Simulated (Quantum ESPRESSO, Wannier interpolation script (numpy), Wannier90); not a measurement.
# Berry curvature and Hall response of 2H MoCl2 monolayer, part 2 of 2

How large a transverse current does the Berry curvature of 2H MoCl2 monolayer drive, and how does it follow the filling?

Quantum ESPRESSO and Wannier90; PBE, plane waves, spinors with spin–orbit coupling; Wannier interpolation.

So far. Step 3 (Relaxation): Over 9 geometries the lattice constant goes from 3.157 to 3.129 Å and the thickness between the outer atoms from 3.53 to 3.57 Å; the total force ends at 0.0091 eV/Å. Step 4 (Self-consistent run): The largest moment ends at 0.40 μB, far under the largest typed one.

## Step 8: Wannier90

Level of this step: PBE plane-wave DFT on spinors with spin-orbit coupling, PseudoDojo norm-conserving fully relativistic potentials; Wannier functions (Wannier90).

Wannier90 first disentangles the subspace, then fixes the gauge.

Contents of w.win:

```
num_wann = 28
num_bands = 94
exclude_bands = 1-8
dis_win_max = 23.38
dis_froz_max = 4.75
dis_num_iter = 200
dis_conv_tol = 1e-7
dis_mix_ratio = 0.8
num_iter = 200
conv_tol = 1e-6
conv_window = 4
num_print_cycles = 50
guiding_centres = true
spinors = true
spn_formatted = true
write_u_matrices = true
begin projections
f=-0.000000,-0.000000,0.500000:s;d
f=0.333333,0.666667,0.609311:s;p
f=0.333333,0.666667,0.390689:s;p
end projections
begin unit_cell_cart
ang
 3.12936248 0.00000000 0.00000000
 -1.56468124 2.71010741 0.00000000
 0.00000000 0.00000000 16.32000000
end unit_cell_cart
begin atoms_frac
Mo -0.00000000 -0.00000000 0.50000000
Cl 0.33333333 0.66666667 0.60931068
Cl 0.33333333 0.66666667 0.39068932
end atoms_frac
mp_grid = 5 5 1
begin kpoints
 0.0000000000 0.0000000000 0.0000000000
 0.0000000000 0.2000000000 0.0000000000
 0.0000000000 0.4000000000 0.0000000000
 ... (the rest of the uniform mesh)
end kpoints
```

The run is started by

```sh
$ OMP_NUM_THREADS=1 mpirun -n 4 wannier90.x w > wannier90.out
```

Log:

```text
[excerpt: banners, tables of k-points and intermediate centres left out]
                                    SYSTEM
                                    ------
                              Lattice Vectors (Ang)
                    a_1     3.129362   0.000000   0.000000
                    a_2    -1.564681   2.710107   0.000000
                    a_3     0.000000   0.000000  16.320000
                   Unit Cell Volume:     138.40843  (Ang^3)
                        Reciprocal-Space Vectors (Ang^-1)
                    b_1     2.007816   1.159213  -0.000000
                    b_2     0.000000   2.318427   0.000000
                    b_3     0.000000  -0.000000   0.384999
 *----------------------------------------------------------------------------*
 |   Site       Fractional Coordinate          Cartesian Coordinate (Ang)     |
 +----------------------------------------------------------------------------+
 | mo   1   0.00000   0.00000   0.50000   |    0.00000   0.00000   8.16000    |
 | cl   1   0.33333   0.66667   0.60931   |   -0.00000   1.80674   9.94395    |
 | cl   2   0.33333   0.66667   0.39069   |   -0.00000   1.80674   6.37605    |
 *----------------------------------------------------------------------------*
                                ------------
                                K-POINT GRID
                                ------------
             Grid size =  5 x  5 x  1      Total points =   25
 *---------------------------------- MAIN ------------------------------------*
 |  Number of Wannier Functions               :                28             |
 |  Number of Objective Wannier Functions     :                28             |
[... cut ...]
[... further iterations ...]
    100    -0.261E-02     0.1370719654       39.2092768405       4.67  <-- CONV
    150    -0.483E+00     1.8558993285       40.1883613243       5.06  <-- CONV
    200    -0.100E-02     0.0385291266       30.3375058742       5.45  <-- CONV
 Final State
  WF centre and spread    1  (  1.565073,  0.901700,  8.160000 )     1.70825655
  WF centre and spread    2  ( -0.020655, -0.022092, -8.160000 )     1.24067751
  WF centre and spread    3  ( -0.071090, -0.060963, -8.160000 )     1.24180475
  WF centre and spread    4  (  0.000293,  0.116498,  8.160000 )     1.23187766
  WF centre and spread    5  ( -0.000246,  0.010811,  8.160000 )     1.30120253
  WF centre and spread    6  ( -0.000226,  0.009993, -8.160000 )     1.34834520
  WF centre and spread    7  (  0.000144, -0.010475,  8.160000 )     1.30334179
  WF centre and spread    8  (  0.000171, -0.009766, -8.160000 )     1.35097752
  WF centre and spread    9  ( -9.407165,  5.535041,  8.160000 )     1.21733160
  WF centre and spread   10  (  1.563327,  0.903412, -8.160000 )     1.42633354
  WF centre and spread   11  (  0.089889, -0.052356, -8.160000 )     1.25480999
  WF centre and spread   12  (  0.022070, -0.094189,  8.160000 )     1.22307504
  WF centre and spread   13  (  0.143293,  1.489390, -6.104818 )     0.89725752
  WF centre and spread   14  (  0.146427,  1.491171, -6.105170 )     0.89029212
  WF centre and spread   15  (  0.126244,  1.718603, -6.774691 )     0.94965457
  WF centre and spread   16  (  0.127279,  1.719982, -6.777030 )     0.91887157
  WF centre and spread   17  ( -0.438803,  1.832272, -6.378732 )     0.89092917
  WF centre and spread   18  ( -0.439383,  1.828321, -6.377012 )     0.89260605
  WF centre and spread   19  (  0.166421,  2.189778, -6.273049 )     0.90203848
  WF centre and spread   20  (  0.162673,  2.190584, -6.271867 )     0.90308660
  WF centre and spread   21  (  0.143293,  1.489390,  6.104818 )     0.89725752
  WF centre and spread   22  (  0.146427,  1.491171,  6.105170 )     0.89029212
  WF centre and spread   23  (  0.126244,  1.718603,  6.774691 )     0.94965457
  WF centre and spread   24  (  0.127279,  1.719982,  6.777030 )     0.91887158
  WF centre and spread   25  ( -0.438803,  1.832272,  6.378732 )     0.89092918
  WF centre and spread   26  ( -0.439383,  1.828321,  6.377012 )     0.89260605
  WF centre and spread   27  (  0.166421,  2.189778,  6.273049 )     0.90203848
  WF centre and spread   28  (  0.162673,  2.190584,  6.271867 )     0.90308660
  Sum of centres and spreads ( -6.270113, 36.147814,  0.000000 )    30.33750586
         Spreads (Ang^2)       Omega I      =    25.992279457
        ================       Omega D      =     0.024767365
                               Omega OD     =     4.320459053
    Final Spread (Ang^2)       Omega Total  =    30.337505874
 Writing checkpoint file w.chk... done
 *---------------------------------------------------------------------------*
 |                               PLOTTING                                    |
 *---------------------------------------------------------------------------*
 *===========================================================================*
 *===========================================================================*
 All done: wannier90 exiting
```

This step gave:

| Item | Value |
| --- | --- |
| gauge-invariant spread | 25.99 Å² |
| diagonal spread | 0.02477 Å² |
| off-diagonal spread | 4.320 Å² |
| total spread | 30.34 Å² |

## Step 9: Check of the interpolation

Before any sum the model is held against the path.

Contents of w.win:

```
(the same file with)
geninterp = true
```

The run is started by

```sh
$ OMP_NUM_THREADS=1 postw90.x w > geninterp.out
```

Log:

```text
[excerpt: banners, tables of k-points and intermediate centres left out]
                                    SYSTEM
                                    ------
                              Lattice Vectors (Ang)
                    a_1     3.129362   0.000000   0.000000
                    a_2    -1.564681   2.710107   0.000000
                    a_3     0.000000   0.000000  16.320000
                   Unit Cell Volume:     138.40843  (Ang^3)
                        Reciprocal-Space Vectors (Ang^-1)
                    b_1     2.007816   1.159213  -0.000000
                    b_2     0.000000   2.318427   0.000000
                    b_3     0.000000  -0.000000   0.384999
 *----------------------------------------------------------------------------*
 |   Site       Fractional Coordinate          Cartesian Coordinate (Ang)     |
 +----------------------------------------------------------------------------+
 | mo   1   0.00000   0.00000   0.50000   |    0.00000   0.00000   8.16000    |
 | cl   1   0.33333   0.66667   0.60931   |   -0.00000   1.80674   9.94395    |
 | cl   2   0.33333   0.66667   0.39069   |   -0.00000   1.80674   6.37605    |
 *----------------------------------------------------------------------------*
 *-------------------------------- POSTW90 -----------------------------------*
 |  Number of Wannier Functions               :                28             |
 |  Number of electrons per state             :                 1             |
 |  Scissor shift applied to conduction bands :             0.000             |
 |  Number of valence bands                   :       not defined             |
 |  Fermi energy (eV)                         :             0.000             |
 |  Output verbosity (1=low, 5=high)          :                 1             |
[... cut ...]
 *----------------------------------------------------------------------------*
 *----------------------------------------------------------------------------*
 *------------------------Generic Band Interpolation--------------------------*
 |  Compute Properties at given k-points      :                 T             |
 |  Calculate band gradients                  :                 F             |
 |  Write data into a single file             :                 T             |
 *----------------------------------------------------------------------------*
 *---------------------------------- K-MESH ----------------------------------*
 +----------------------------------------------------------------------------+
 |                    Distance to Nearest-Neighbour Shells                    |
 |                    ------------------------------------                    |
 |          Shell             Distance (Ang^-1)          Multiplicity         |
 |          -----             -----------------          ------------         |
 +----------------------------------------------------------------------------+
 | The b-vectors are chosen automatically                                     |
 | The following shells are used:                       1,  2                 |
 +----------------------------------------------------------------------------+
 |                        Shell   # Nearest-Neighbours                        |
 |                        -----   --------------------                        |
 |                          1               2                                 |
 |                          2               6                                 |
 +----------------------------------------------------------------------------+
 | Completeness relation is fully satisfied [Eq. (B1), PRB 56, 12847 (1997)]  |
 +----------------------------------------------------------------------------+
 |                  b_k Vectors (Ang^-1) and Weights (Ang^2)                  |
 |                  ----------------------------------------                  |
 |            No.         b_k(x)      b_k(y)      b_k(z)        w_b           |
 |            ---        --------------------------------     --------        |
 +----------------------------------------------------------------------------+
 |                           b_k Directions (Ang^-1)                          |
 |                           -----------------------                          |
 |            No.           x           y           z                         |
 |            ---        --------------------------------                     |
 +----------------------------------------------------------------------------+
 Reading restart information from file w.chk :
 written on   at 23:42:15 ... done
 *---------------------------------------------------------------------------*
 |                      Generic Band Interpolation routines                  |
 *---------------------------------------------------------------------------*
 |                                All done.                                  |
 *---------------------------------------------------------------------------*
 *===========================================================================*
 *===========================================================================*
 All done: postw90 exiting
```

Wannier model against the run's bands. Electronic bands along the path, in eV, zero at the Fermi level; # counts the bands kept:

```tsv
point	#11	#12	#13	#14	#15	#16	#17	#18
Γ	-2.98	-2.79	-0.74	-0.65	-0.52	-0.41	-0.13	-0.02
halfway	-2.91	-2.68	-0.87	-0.65	-0.15	0.06	0.15	0.42
M	-2.98	-2.78	0.47	0.53	0.65	0.80	0.85	0.98
halfway	-2.36	-2.19	0.10	0.28	0.49	0.54	0.82	1.07
K	-1.62	-1.52	-0.22	0.14	0.16	0.38	0.42	0.78
halfway	-2.67	-2.50	-1.13	-0.85	0.13	0.32	0.45	0.52
Γ	-2.98	-2.79	-0.74	-0.65	-0.52	-0.41	-0.13	-0.02
```

The same for DFT:

```tsv
point	#11	#12	#13	#14	#15	#16	#17	#18
Γ	-2.98	-2.79	-0.74	-0.65	-0.52	-0.41	-0.13	-0.02
M	-2.98	-2.78	0.47	0.53	0.67	0.80	0.84	1.00
K	-1.70	-1.55	-0.22	0.11	0.16	0.40	0.44	0.83
Γ	-2.98	-2.79	-0.74	-0.65	-0.52	-0.41	-0.13	-0.02
```

Read from the output:

```yaml
miss_along_the_path_near_the_fermi_energy_r_m_s: 0.0117 eV
miss_along_the_path_near_the_fermi_energy_largest: 0.0574 eV
```

## Step 10: Berry-phase sums

The Berry curvature peaks sharply where spin–orbit coupling splits states near the Fermi energy, so the sum is repeated on finer meshes, and a temperature smooths the occupation step.

A script takes Wannier90's subspace and gauge as they are, with no iterations of its own, and reads the exact spin matrices. Pairs of states closer than 0.02 eV are damped in the spin and orbital sums (the key broadening serves the optics alone). Meshes are rounded to multiples of the Wannier mesh, and the results are averaged over the point group, which imposes its zeros and equalities. The cell holds 16.3 Å along the normal, vacuum included. Logs give S/cm of that cell; tables and results give the sheet's conductance, and components with a current or field along the normal have no meaning. The axis is that of the majority spin, which the programs print as a positive magnetization.

Contents of berry.in:

```
seed = w
model = wannier90
reduce_mesh = true
fermi_energy = 2.24879
temperature = 300
threads = 4
electrons = 20
moments = 0.000 -0.000 0.399  -0.000 0.000 0.024  0.000 -0.000 0.024
meshes = 60 60 1  130 130 1  195 195 1
outer_window = -16.41 23.38
frozen_window = -16.41 4.75
broadening = 0.2
plane = -0.5 -0.5 -0.0  1 0 0  0 1 0
plane_points = 61
node_window = 0.2
node_mesh = 14
filled_bands = 20
```

The run is started by

```sh
$ python berry.py berry.in
```

Log:

```text
Wannier interpolation of Berry-phase quantities

 bands 94, functions 28, k-points 25 (5 5 1), neighbours 8
 states in the outer window: 72 to 92; frozen: 26 to 27
 subspace: Omega_I = 25.9923 A^2 [...]; least singular value of the projections 5.72e-02; [...]; share on the trial orbitals 0.9392
 total spread 71.1167 A^2
   n      centre (A)                     spread (A^2)
   1    1.5651    0.9017    8.1600     1.7083
   2   -0.0207   -0.0221    8.1600     1.2407
   3   -0.0711   -0.0610    8.1600     1.2418
   4    0.0003    0.1165    8.1600     1.2319
   5   -0.0002    0.0108    8.1600     1.3012
   6   -0.0002    0.0100    8.1600     1.3483
[...]
sums are averaged over 12 operations of the point group (6 with time reversal)
 Fermi level of the model for 20 electrons at 300 K: 2.2427 eV (-6 meV from the typed one)
 model ready after 2 s

 anomalous Hall conductivity at the Fermi level (S/cm)
   mesh            T = 0: yz          zx          xy    |  T: yz          zx          xy       seconds   points summed
   60   60    1          0.0         0.0      -138.7  |         0.0         0.0      -109.5       1.6      3600
  130  130    1          0.0         0.0        70.7  |         0.0         0.0       106.6       1.5      3150
  195  195    1          0.0         0.0        71.0  |         0.0         0.0       103.3       2.8      6850
 mesh 60 60 1: spin Hall z:xy x:yz y:zx     241.9      -1.0      -0.5; orbital     768.0    -232.1     200.1; Nernst   0.000   0.000   0.398
 mesh 130 130 1: spin Hall z:xy x:yz y:zx     134.1       0.7       4.8; orbital     777.5    -219.7     213.0; Nernst   0.000   0.000  -0.154
 mesh 195 195 1: spin Hall z:xy x:yz y:zx     134.7       0.7       4.7; orbital     770.1    -219.9     212.4; Nernst   0.000   0.000  -0.145
 largest part removed by the averaging on the shifted mesh 60 60 1 (noise of model and mesh): ahc 0, shc 25, ohc 167

 at the Fermi level, T = 300 K: states below 19.999, density of states 3.388 /eV a cell
 anomalous Nernst conductivity yz zx xy (A/(m K)):     0.000     0.000    -0.145
 plasma energies xx yy zz (eV):    3.714    3.714    0.000
 spin moment of the model (muB):    0.000    0.000    0.428
 orbital moment about the atoms (muB):   0.0000   0.0000  -0.0162
 spin Hall conductivity ((hbar/e) S/cm); rows current, columns field
   x         0.0        0.0        0.0
             0.0        0.0        0.7
             0.0       -4.7        0.0
   y         0.0        0.0       -0.7
             0.0        0.0        0.0
             4.7        0.0        0.0
   z         0.0      134.7        0.0
          -134.7        0.0        0.0
             0.0        0.0        0.0
 orbital (atom-centred) Hall conductivity ((hbar/e) S/cm); rows current, columns field
   x         0.0        0.0        0.0
             0.0        0.0     -219.9
             0.0     -212.4        0.0
   y         0.0        0.0      219.9
             0.0        0.0        0.0
           212.4        0.0        0.0
   z         0.0      770.1        0.0
          -770.1        0.0        0.0
             0.0        0.0        0.0
[...]
curvature map on 61 x 61 points: largest |Omega| x y z (A^2)        0.0        0.0      587.1

 touching points of neighbouring bands within 0.2 eV: 26 found (1 s; the search isn't exhaustive)
    k (fractional)              lower band  E-EF (eV)  Chern number
  -0.4906   0.2191   0.0000       20       0.057 line or unresolved
  -0.1985   0.2907   0.0000       21       0.044 line or unresolved
  -0.0536   0.0029   0.0000       22      -0.117 line or unresolved
   0.2314  -0.2817   0.0000       21       0.103 line or unresolved
  -0.0834  -0.1838   0.0000       21       0.002 line or unresolved
  -0.4218  -0.2714   0.0000       20       0.101 line or unresolved
   0.2359  -0.0629   0.0000       22       0.004 line or unresolved
  -0.1972   0.1186   0.0000       21      -0.187 line or unresolved
   0.0737   0.2305   0.0000       21       0.144 line or unresolved
  -0.2447  -0.3235   0.0000       20       0.112 line or unresolved
  -0.1167  -0.1541   0.0000       21      -0.015 line or unresolved
  -0.2707  -0.4296   0.0000       20       0.057 line or unresolved
   0.2339  -0.1709   0.0000       22      -0.006 line or unresolved
  -0.2237  -0.3201   0.0000       20       0.071 line or unresolved
   0.1020   0.0058   0.0000       22      -0.110 line or unresolved
  -0.4692   0.1220   0.0000       19       0.115 line or unresolved
   0.2350   0.0677   0.0000       21       0.147 line or unresolved
   0.3012   0.2297   0.0000       19      -0.100 line or unresolved
  -0.3120  -0.2175   0.0000       19      -0.080 line or unresolved
  -0.3660  -0.3219   0.0000       19      -0.145 line or unresolved
  -0.3325  -0.2317   0.0000       20       0.143 line or unresolved
  -0.4721   0.1242   0.0000       19       0.119 line or unresolved
  -0.0781   0.2536   0.0000       21      -0.023 line or unresolved
   0.4094  -0.3350   0.0000       19      -0.004 line or unresolved
  -0.0701  -0.0074   0.0000       23       0.029 line or unresolved
  -0.2562   0.2424   0.0000       21       0.066 line or unresolved

 hybrid Wannier centres of the lowest 20 bands of the model
   normal  place   least direct gap (eV)   Chern number
   b3      0.0          0.000      not separated

 done after 12 s
```

Elapsed: 12 s, on 4 threads; peak memory 0.19 GiB; 31 s of CPU time.

The model's spin moment lies too far from the self-consistent one (limit: 5 % plus 0.06 μB), so its sums are not taken as properties.

Numbers from this step:

| Property | Result |
| --- | --- |
| least singular value of the projections | 0.05716 |
| miss along the path near the Fermi energy, r.m.s. | 0.0117 eV |
| miss along the path near the Fermi energy, largest | 0.0574 eV |

## Step 11: Results

- Hall conductivities: none obtained

**Reading.** No Hall value is taken from this chain: the model's moment is off, as told above.

[Logs and program files are shortened in this print: banners, set-up blocks, solver, clock and traceback lines can be left out without a mark of their own.]

[Logs are printed without paths, hosts, clocks, repeated set-up lines and the standing remarks that a program may print on its own settings, such as how far it seeks lower states.]

[Hosts, paths, dates, database ids (printed as entryN), source tags and the programs' standing remarks are cut or masked in the printed files.]

[Where a cell is said to come from a database of computed structures, the database is the Materials Project.]

[Lattice constants of own cells that a recipe calls measured were typed without a cited source.]

[This study's Quantum ESPRESSO runs used version 7.5.]
